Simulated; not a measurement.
## C(111) slab, H on the bottom face (63 atoms): a reference run and its variants

The cell holds 63 atoms: 54 C and 9 H. Cell: a = 7.567 Å, b = 7.567 Å, c = 17.724 Å, α = 90.0°, β = 90.0°, γ = 120.0°. It derives from C (diamond-structure). Diamond-structure C (a = 3.567 Å), (111) slab of 6 atomic planes, 3 x 3 surface cells, H on the broken bonds of the bottom face, 12 Å of vacuum; displaced by a Gaussian of 0.02 Å. Regions: slab, 54 atoms (54 C); hydrogen, 9 atoms (9 H). Vacuum lies along c.

Geometry: as built.

Reference run: Kohn-Sham DFT, PBE+D3(BJ), PAW (set soft_2), plane waves, cutoff 420 eV, k-mesh 2×2×1, gaussian smearing of 0.025 eV.

| Property | Result |
| --- | --- |
| r.m.s. force component | 1.609 eV/Å |
| spacing of highest filled and lowest empty level | 0.0209 eV |
| SCF cycles | 23 |
| time | 32 s on 4 threads of Arm Neoverse V2, shared host |

**Question.** The same geometry is run again with each of these changes. How far do the results move, and how long does each run take?
- accuracy high
- dispersion off
- functional revPBE+D3(BJ)
- own harder PAW set (820 eV)
- Γ point alone
- functional BLYP+D3(BJ)

Differences are against the plane-wave reference (Kohn-Sham DFT, PBE+D3(BJ), PAW (set soft_2), plane waves), whose r.m.s. force component is 1.61 eV/Å. Energies are set beside the reference only for runs with its functional, potentials and electron count. Times are for 4 threads of Arm Neoverse V2, shared host. The reference's time includes ELF and grids, which some other runs skip.

```
                        run  Δ force, r.m.s. (meV/Å)  share of r.m.s. force (%)  Δ energy (meV/atom)  cycles  time  host memory (GiB)
                  reference                        -                          -                    -      23  32 s                3.1
              accuracy high                    0.014                     9.0e-4                    0      23  31 s                3.1
             dispersion off                     24.4                       1.52                    -      23  31 s                3.0
   functional revPBE+D3(BJ)                     31.6                       1.96                    -      22  31 s                3.1
own harder PAW set (820 eV)                     2.38                      0.148                    -      22  80 s                6.8
              Γ point alone                      149                       9.26                  126      35  11 s               0.83
     functional BLYP+D3(BJ)                     94.4                       5.87                    -      24  33 s                3.1
```

Among the changes of functional, dispersion, potentials or spin set against this reference, functional BLYP+D3(BJ) moves the forces most, by 94 meV/Å r.m.s. (5.9 %). Among numerical settings the force difference runs from 0.014 meV/Å (accuracy high) to 149 meV/Å (Γ point alone). The slab bears a dipole and has periodic images along its normal, so a spurious field crosses the vacuum. The main run has no spin polarisation, so any moments at edges, vacancies or dangling bonds can't form in it. The electron count is odd and the run has no spin polarisation.

[Logs are printed without paths, hosts, clocks, repeated set-up lines and the standing remarks that a program may print on its own settings, such as how far it seeks lower states.]

[Hosts, paths, dates, database ids (printed as entryN), source tags and the programs' standing remarks are cut or masked in the printed files.]
